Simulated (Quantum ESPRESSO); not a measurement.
**Simulated XPS, UPS and emission spectra of CsPbCl3**

What would valence photoemission of CsPbCl3 look like, and what sets its shape?

Method: DFT, PBE, plane waves, ultrasoft GBRV pseudopotentials, scalar-relativistic, in the first sound run; inputs show where later runs differ, in Quantum ESPRESSO 7.5.

### Step 1. Starting point

It takes space group Pm-3m (No. 221, cubic). The conventional cell has a = 5.605 Å, b = 5.605 Å, c = 5.605 Å, α = 90.00°, β = 90.00°, γ = 90.00°. Nearest to Pb lie 6 Cl at 2.80 Å. Nearest to Cs lie 12 Cl at 3.96 Å. Nearest to Cl lie 2 Pb at 2.80 Å and 4 Cs at 3.96 Å. Farther neighbours and most contacts between anions are not listed.

As a file:

```cif
data_structure
_symmetry_space_group_name_H-M 'Pm-3m'
_symmetry_Int_Tables_number 221
_cell_length_a 5.6050
_cell_length_b 5.6050
_cell_length_c 5.6050
_cell_angle_alpha 90.000
_cell_angle_beta 90.000
_cell_angle_gamma 90.000
_cell_volume 176.09
loop_
_atom_site_label
_atom_site_type_symbol
_atom_site_symmetry_multiplicity
_atom_site_Wyckoff_symbol
_atom_site_fract_x
_atom_site_fract_y
_atom_site_fract_z
_atom_site_occupancy
Pb1 Pb 1 b 0.50000 0.50000 0.50000 1
Cs1 Cs 1 a 0.00000 0.00000 0.00000 1
Cl1 Cl 3 c 0.50000 0.00000 0.50000 1
```

### Step 2. The base run: self-consistent run

First the self-consistent run; potential, DOS and bands follow from it in later steps.

The input, scf.in:

```
&control
  calculation = 'scf'
  prefix = 'pes'
  outdir = './tmp'
  pseudo_dir = './pp'
  tprnfor = .true.
  tstress = .true.
/
&system
  ibrav = 0
  nat = 5
  ntyp = 3
  ecutwfc = 40.0
  ecutrho = 200.0
  occupations = 'smearing'
  nbnd = 36
  smearing = 'fd'
  degauss = 0.00147
/
&electrons
  conv_thr = 3e-08
  mixing_beta = 0.5
  electron_maxstep = 120
/
ATOMIC_SPECIES
Pb 207.2000 pb_pbe_v1.uspp.F.UPF
Cs 132.9055 cs_pbe_v1.uspp.F.UPF
Cl 35.4500 cl_pbe_v1.4.uspp.F.UPF
CELL_PARAMETERS angstrom
 5.605000000 0.000000000 0.000000000
 0.000000000 5.605000000 0.000000000
 0.000000000 0.000000000 5.605000000
ATOMIC_POSITIONS crystal
Pb 0.500000000 0.500000000 0.500000000
Cs 0.000000000 0.000000000 0.000000000
Cl 0.500000000 0.000000000 0.500000000
Cl 0.000000000 0.500000000 0.500000000
Cl 0.500000000 0.500000000 0.000000000
K_POINTS automatic
6 6 6 0 0 0
```

Run with:

```sh
$ OMP_NUM_THREADS=1 mpirun -n 4 pw.x -nk 4 -in scf.in > scf.out
```

The log of the run:

```text
Program PWSCF v.7.5 starts

     This program is part of the open-source Quantum ESPRESSO suite
     for quantum simulation of materials; please cite
         "P. Giannozzi et al., J. Phys.:Condens. Matter 21 395502 (2009);
         "P. Giannozzi et al., J. Phys.:Condens. Matter 29 465901 (2017);
         "P. Giannozzi et al., J. Chem. Phys. 152 154105 (2020);
          URL
     in publications or presentations arising from this work. More details at

     Parallel version (MPI & OpenMP), running on       4 processor cores
     Number of MPI processes:                 4
     Threads/MPI process:                     1

     MPI processes distributed on     1 nodes
     106350 MiB available memory on the printing compute node when the environment starts

     Current dimensions of program PWSCF are:
     Max number of different atomic species (ntypx) = 10
     Max number of k-points (npk) =  40000
     Max angular momentum in pseudopotentials (lmaxx) =  4
     Message from routine setup:
     using ibrav=0 with symmetry is DISCOURAGED, use correct ibrav instead

     K-points division:     npool     =       4
     Subspace diagonalization in iterative solution of the eigenvalue problem:
     a serial algorithm will be used

     G-vector sticks info
     --------------------
     sticks:   dense  smooth     PW     G-vecs:    dense   smooth      PW
     Sum        1781    1433    421                56667    40651    6403

     Using Slab Decomposition

     bravais-lattice index     =            0
     lattice parameter (alat)  =      10.5919  a.u.
     unit-cell volume          =    1188.2928 (a.u.)^3
     number of atoms/cell      =            5
     number of atomic types    =            3
     number of electrons       =        44.00
     number of Kohn-Sham states=           36
     kinetic-energy cutoff     =      40.0000  Ry
     charge density cutoff     =     200.0000  Ry
     scf convergence threshold =      3.0E-08
     mixing beta               =       0.5000
     number of iterations used =            8  plain     mixing
     Exchange-correlation=  SLA  PW   PBX  PBC
                           (   1   4   3   4   0   0   0)

     celldm(1)=  10.591915  celldm(2)=   0.000000  celldm(3)=   0.000000
     celldm(4)=   0.000000  celldm(5)=   0.000000  celldm(6)=   0.000000

     crystal axes: (cart. coord. in units of alat)
               a(1) = (   1.000000   0.000000   0.000000 )
               a(2) = (   0.000000   1.000000   0.000000 )
               a(3) = (   0.000000   0.000000   1.000000 )

     reciprocal axes: (cart. coord. in units 2 pi/alat)
               b(1) = (  1.000000  0.000000  0.000000 )
               b(2) = (  0.000000  1.000000  0.000000 )
               b(3) = (  0.000000  0.000000  1.000000 )

     PseudoPot. # 1 for Pb read from file:
     ./pp/pb_pbe_v1.uspp.F.UPF
     Pseudo is Ultrasoft + core correction, Zval = 14.0
     Generated by new atomic code, or converted to UPF format
     Using radial grid of  899 points,  6 beta functions with:
                l(1) =   0
                l(2) =   0
                l(3) =   1
                l(4) =   1
                l(5) =   2
                l(6) =   2
     Q(r) pseudized with  6 coefficients,  rinner =    1.000   1.000   1.000
                                                       1.000   1.000

     PseudoPot. # 2 for Cs read from file:
     ./pp/cs_pbe_v1.uspp.F.UPF
     Pseudo is Ultrasoft + core correction, Zval =  9.0
     Generated by new atomic code, or converted to UPF format
     Using radial grid of  905 points,  6 beta functions with:
                l(1) =   0
                l(2) =   0
                l(3) =   1
                l(4) =   1
                l(5) =   2
                l(6) =   2
     Q(r) pseudized with  6 coefficients,  rinner =    1.500   1.500   1.500
                                                       1.500   1.500

     PseudoPot. # 3 for Cl read from file:
     ./pp/cl_pbe_v1.4.uspp.F.UPF
     Pseudo is Ultrasoft + core correction, Zval =  7.0
     Generated by new atomic code, or converted to UPF format
     Using radial grid of  909 points,  6 beta functions with:
                l(1) =   0
                l(2) =   0
                l(3) =   1
                l(4) =   1
                l(5) =   2
                l(6) =   2
     Q(r) pseudized with  8 coefficients,  rinner =    1.300   1.300   1.300
                                                       1.300   1.300

     atomic species   valence    mass     pseudopotential
     Pb               14.00   207.20000     Pb( 1.00)
     Cs                9.00   132.90550     Cs( 1.00)
     Cl                7.00    35.45000     Cl( 1.00)

     48 Sym. Ops., with inversion, found

   Cartesian axes

     site n.     atom                  positions (alat units)
         1        Pb     tau(   1) = (   0.5000000   0.5000000   0.5000000  )
         2        Cs     tau(   2) = (   0.0000000   0.0000000   0.0000000  )
         3        Cl     tau(   3) = (   0.5000000   0.0000000   0.5000000  )
         4        Cl     tau(   4) = (   0.0000000   0.5000000   0.5000000  )
         5        Cl     tau(   5) = (   0.5000000   0.5000000   0.0000000  )

     number of k points=    20  Fermi-Dirac smearing, width (Ry)=  0.0015
                       cart. coord. in units 2pi/alat
        k(    1) = (   0.0000000   0.0000000   0.0000000), wk =   0.0092593
        k(    2) = (   0.0000000   0.0000000   0.1666667), wk =   0.0555556
        k(    3) = (   0.0000000   0.0000000   0.3333333), wk =   0.0555556
        k(    4) = (   0.0000000   0.0000000  -0.5000000), wk =   0.0277778
        k(    5) = (   0.0000000   0.1666667   0.1666667), wk =   0.1111111
        k(    6) = (   0.0000000   0.1666667   0.3333333), wk =   0.2222222
        k(    7) = (   0.0000000   0.1666667  -0.5000000), wk =   0.1111111
        k(    8) = (   0.0000000   0.3333333   0.3333333), wk =   0.1111111
        k(    9) = (   0.0000000   0.3333333  -0.5000000), wk =   0.1111111
        k(   10) = (   0.0000000  -0.5000000  -0.5000000), wk =   0.0277778
        k(   11) = (   0.1666667   0.1666667   0.1666667), wk =   0.0740741
        k(   12) = (   0.1666667   0.1666667   0.3333333), wk =   0.2222222
        k(   13) = (   0.1666667   0.1666667  -0.5000000), wk =   0.1111111
        k(   14) = (   0.1666667   0.3333333   0.3333333), wk =   0.2222222
        k(   15) = (   0.1666667   0.3333333  -0.5000000), wk =   0.2222222
        k(   16) = (   0.1666667  -0.5000000  -0.5000000), wk =   0.0555556
        k(   17) = (   0.3333333   0.3333333   0.3333333), wk =   0.0740741
[...]
ethr =  4.10E-06,  avg # of iterations =  4.2

     negative rho (up, down):  5.934E-02 0.000E+00

     total cpu time spent up to now is        9.2 secs

     total energy              =    -327.65560015 Ry
     estimated scf accuracy    <       0.00003585 Ry

     iteration #  5     ecut=    40.00 Ry     beta= 0.50
     Davidson diagonalization with overlap
     c_bands:  2 eigenvalues not converged
     c_bands:  1 eigenvalues not converged
     ethr =  8.15E-08,  avg # of iterations = 13.1

     negative rho (up, down):  5.939E-02 0.000E+00

     total cpu time spent up to now is       11.5 secs

     total energy              =    -327.65565625 Ry
     estimated scf accuracy    <       0.00000502 Ry

     iteration #  6     ecut=    40.00 Ry     beta= 0.50
     Davidson diagonalization with overlap
     ethr =  1.14E-08,  avg # of iterations =  4.0

     negative rho (up, down):  5.943E-02 0.000E+00

     total cpu time spent up to now is       13.1 secs

     total energy              =    -327.65565700 Ry
     estimated scf accuracy    <       0.00000092 Ry

     iteration #  7     ecut=    40.00 Ry     beta= 0.50
     Davidson diagonalization with overlap
     ethr =  2.10E-09,  avg # of iterations =  7.2

     negative rho (up, down):  5.944E-02 0.000E+00

     total cpu time spent up to now is       15.0 secs

     total energy              =    -327.65565742 Ry
     estimated scf accuracy    <       0.00000005 Ry

     iteration #  8     ecut=    40.00 Ry     beta= 0.50
     Davidson diagonalization with overlap
     ethr =  1.03E-10,  avg # of iterations =  4.0

     negative rho (up, down):  5.943E-02 0.000E+00

     total cpu time spent up to now is       16.7 secs

     End of self-consistent calculation

          k = 0.0000 0.0000 0.0000 (  5041 PWs)   bands (ev):

   -17.1857 -12.6397 -12.6397 -12.3967 -12.3967 -12.3967 -10.9940 -10.1181
   -10.1181  -3.9875  -3.9875  -3.9875  -2.4451  -0.4963  -0.4963  -0.4963
     1.5351   1.5351   1.5351   1.6424   1.6424   1.6424   7.5263   8.4648
     8.4648   9.3752   9.3752   9.3752  10.3651  10.3651  10.3651  12.4661
    12.4661  12.4662  12.8505  14.7888

          k = 0.0000 0.0000 0.1667 (  5065 PWs)   bands (ev):

   -17.1852 -12.6396 -12.6141 -12.3971 -12.3971 -12.3967 -10.9606 -10.1967
   -10.1175  -3.9836  -3.9821  -3.9821  -2.7994  -0.4782  -0.4782   0.0906
     1.5059   1.5107   1.5107   1.6151   1.6151   1.6530   7.7839   8.6505
     8.6579   9.4569   9.4569   9.4675   9.6249  10.3901  10.3901  12.0746
    12.5059  12.5059  12.8497  13.8342

          k = 0.0000 0.0000 0.3333 (  5105 PWs)   bands (ev):

   -17.1841 -12.6395 -12.5614 -12.3978 -12.3978 -12.3967 -10.8554 -10.3943
   -10.1165  -3.9759  -3.9713  -3.9713  -3.2447  -0.4409  -0.4409   0.8375
     1.4492   1.4620   1.4620   1.5603   1.5603   1.9933   7.9290   8.5998
     9.1038   9.2186   9.5201   9.5201   9.7125  10.7040  10.7040  11.3998
    12.2730  12.2730  12.3112  12.8500

          k = 0.0000 0.0000-0.5000 (  5078 PWs)   bands (ev):

   -17.1835 -12.6395 -12.5343 -12.3982 -12.3982 -12.3966 -10.7278 -10.5690
   -10.1160  -3.9721  -3.9659  -3.9659  -3.4097  -0.4216  -0.4216   0.9723
     1.4216   1.4378   1.4378   1.5325   1.5325   2.4868   7.2067   8.8648
     9.3737   9.5094   9.5094   9.7882   9.9036  11.0389  11.1455  11.1455
    11.3397  11.8331  11.8331  12.8071

          k = 0.0000 0.1667 0.1667 (  5061 PWs)   bands (ev):

[...]
12.3388  12.6676  12.8507  13.7039

          k = 0.0000 0.1667 0.3333 (  5079 PWs)   bands (ev):

[...]
11.7182  12.5381  12.6533  12.8518

          k = 0.0000 0.1667-0.5000 (  5078 PWs)   bands (ev):

[...]
11.8681  11.9584  12.1226  12.8475

          k = 0.0000 0.3333 0.3333 (  5085 PWs)   bands (ev):

[...]
11.8380  12.4790  12.8523  12.9797

          k = 0.0000 0.3333-0.5000 (  5086 PWs)   bands (ev):

[...]
11.9596  12.0678  12.7234  12.8526

          k = 0.0000-0.5000-0.5000 (  5112 PWs)   bands (ev):

[...]
11.3269  12.0261  12.6096  12.6096

          k = 0.1667 0.1667 0.1667 (  5088 PWs)   bands (ev):

[...]
12.5810  12.5810  12.8476  13.3023

          k = 0.1667 0.1667 0.3333 (  5077 PWs)   bands (ev):

[...]
12.0881  12.2694  12.7505  12.8527

          k = 0.1667 0.1667-0.5000 (  5108 PWs)   bands (ev):

[...]
12.0278  12.1006  12.1040  12.8526

          k = 0.1667 0.3333 0.3333 (  5079 PWs)   bands (ev):

[...]
12.1411  12.3410  12.8016  12.9706

          k = 0.1667 0.3333-0.5000 (  5068 PWs)   bands (ev):

[...]
11.9533  12.2986  12.5428  12.9752

          k = 0.1667-0.5000-0.5000 (  5056 PWs)   bands (ev):

[...]
11.4689  12.3216  12.6613  12.6614

          k = 0.3333 0.3333 0.3333 (  5046 PWs)   bands (ev):

[...]
12.3820  12.3820  12.8166  12.8167

          k = 0.3333 0.3333-0.5000 (  5052 PWs)   bands (ev):

[...]
12.0841  12.5466  12.7825  12.8547

          k = 0.3333-0.5000-0.5000 (  5076 PWs)   bands (ev):

   -17.1805 -12.4963 -12.4619 -12.3997 -12.3993 -12.3993 -10.5673 -10.5673
   -10.5302  -4.7243  -4.0322  -4.0322  -4.0192   0.9128   1.0077   1.0077
     1.0105   1.4220   1.8537   1.8537   1.9597   3.7604   6.2625   6.2625
     6.9982   9.4563   9.8261   9.8492   9.8492  10.6189  11.0287  12.0472
    12.0472  12.5229  12.8539  12.9718

          k =-0.5000-0.5000-0.5000 (  5040 PWs)   bands (ev):

   -17.1801 -12.4619 -12.4619 -12.3997 -12.3997 -12.3997 -10.5659 -10.5659
   -10.5659  -4.8679  -4.0413  -4.0413  -4.0413   0.9697   0.9697   0.9697
     1.4233   1.4233   1.9621   1.9621   1.9621   4.1757   6.1186   6.1186
     6.1186   9.2849   9.7364   9.7364   9.7364  10.9442  10.9442  12.3531
    12.3531  12.3531  12.8554  13.1704

     the Fermi energy is     4.8718 ev

!    total energy              =    -327.65565744 Ry
     estimated scf accuracy    <          3.8E-09 Ry
     smearing contrib. (-TS)   =      -0.00000000 Ry
     internal energy E=F+TS    =    -327.65565744 Ry

     The total energy is F=E-TS. E is the sum of the following terms:
     one-electron contribution =    -101.32248528 Ry
     hartree contribution      =      70.68399446 Ry
     xc contribution           =    -122.07574452 Ry
     ewald contribution        =    -174.94142210 Ry

     convergence has been achieved in   8 iterations

     negative rho (up, down):  5.943E-02 0.000E+00

     Forces acting on atoms (cartesian axes, Ry/au):

     atom    1 type  1   force =     0.00000000    0.00000000    0.00000000
     atom    2 type  2   force =     0.00000000    0.00000000    0.00000000
     atom    3 type  3   force =     0.00000000    0.00000000    0.00000000
     atom    4 type  3   force =     0.00000000    0.00000000    0.00000000
     atom    5 type  3   force =     0.00000000    0.00000000    0.00000000

     Total force =     0.000000     Total SCF correction =     0.000000

     Computing stress (Cartesian axis) and pressure

     negative rho (up, down):  5.943E-02 0.000E+00
          total   stress  (Ry/bohr**3)                   (kbar)     P=       16.98
   0.00011541   0.00000000   0.00000000           16.98        0.00        0.00
   0.00000000   0.00011541   0.00000000            0.00       16.98        0.00
   0.00000000   0.00000000   0.00011541            0.00        0.00       16.98

     XML data file, charge density, pseudopotentials, collected wavefunctions

     Called by init_run:

     Called by electrons:

     Called by c_bands:

     Called by *egterg:

     Called by h_psi:
                                        0.00s GPU  (     303 calls)

     General routines

     Parallel routines

=------------------------------------------------------------------------------=
   JOB DONE.
=------------------------------------------------------------------------------=
```

It took 19 s on 4 MPI ranks of Arm Neoverse V2, shared host; 75 s of CPU time.

This step gave:

```yaml
free_energy: -4457.9823 eV
fermi_energy: 4.872 eV
pressure: 1.698 GPa
gap_on_the_k_mesh: 1.943 eV
```

At this level the gap is 1.94 eV on the k-mesh of the self-consistent run, which can miss the band edges.

[end of part 1 of 19]

[Logs are printed without paths, hosts, clocks, repeated set-up lines and the standing remarks that a program may print on its own settings, such as how far it seeks lower states.]

[Hosts, paths, dates, database ids (printed as entryN), source tags and the programs' standing remarks are cut or masked in the printed files.]

[Maps of the electrostatic potential energy from the unnamed code leave out the sawtooth potential of an applied field or a dipole correction, so their vacuum need not be flat; work functions include it.]

[Peak lists hold at most the 14 tallest peaks of each spectrum; further lines can be left out.]
